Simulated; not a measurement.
# A thicker film of AlP (110) from five thinner ones

In a field along its normal an insulating film takes a dipole p. Written as a length, p/(ε₀AE), it should grow by 1 − 1/ε for each ångström added.

Set-up. Plane waves with PAW datasets (the program's set soft_2), PBEsol; zincblende films relaxed at a bulk in-plane lattice constant near the measured one, then held in weak fields of both signs with a dipole correction (A is the cell's area, E the outer field).

```
     run  distance between the outer atoms (Å)  p/(ε₀AE) (Å)
 5 units                                 8.113         9.328
 6 units                                10.070        11.059
 8 units                                13.939        14.458
 9 units                                15.871        16.158
12 units                                21.683        21.270
16 units                                29.429             ?
```

Q: Estimate the withheld value from the rows shown.

A least-squares line through the 5 rows shown has slope 0.8798 and intercept 2.1944; no row lies more than 0.005 Å off it. That slope means ε = 1/(1 − 0.8798) = 8.32. At 29.429 it gives 0.8798 × 29.429 + 2.1944 = 28.086 Å, beyond the rows fitted. Rounding and scatter of the rows alone allow about ±0.011 Å there.

The run itself gives 28.085 Å: a miss of −0.001 Å, or 0.0 % of the value. The length is met to within 1 %, though ε is more sensitive than the length: the two thickest films give ε = 8.32.

**Limits.** This is the electronic response alone. A unit is one step of the cut along the normal (a plane, a pair of planes or a cell), and the layers relax along it, away from their bulk spacing where the functional's lattice constant differs from the one held.

Measured cost of this study's runs, whether or not they are used above (PBEsol, AlP, k-mesh 8×6×1, cutoff 420 eV), all on 4 threads of Arm Neoverse V1, shared host:

| run | atoms | runs | wall time |
| --- | --- | --- | --- |
| relaxation of atoms | 10 | 3 | 26 to 53 s each |
| SCF | 10 | 3 | 13 to 14 s each |
| relaxation of atoms | 12 | 1 | 73 s |
| SCF | 12 | 3 | 17 to 20 s each |
| relaxation of atoms | 16 | 3 | 61 s to 2.1 min each |
| SCF | 16 | 3 | 28 to 33 s each |
| relaxation of atoms | 18 | 1 | 2.6 min |
| SCF | 18 | 3 | 38 to 42 s each |
| relaxation of atoms | 24 | 3 | 2.2 to 4.4 min each |
| SCF | 24 | 3 | 64 to 74 s each |
| relaxation of atoms | 32 | 1 | 7.6 min |
| SCF and DOS | 32 | 1 | 2 min |
| SCF | 32 | 2 | 2.1 min each |

[Logs are printed without paths, hosts, clocks, repeated set-up lines and the standing remarks that a program may print on its own settings, such as how far it seeks lower states.]
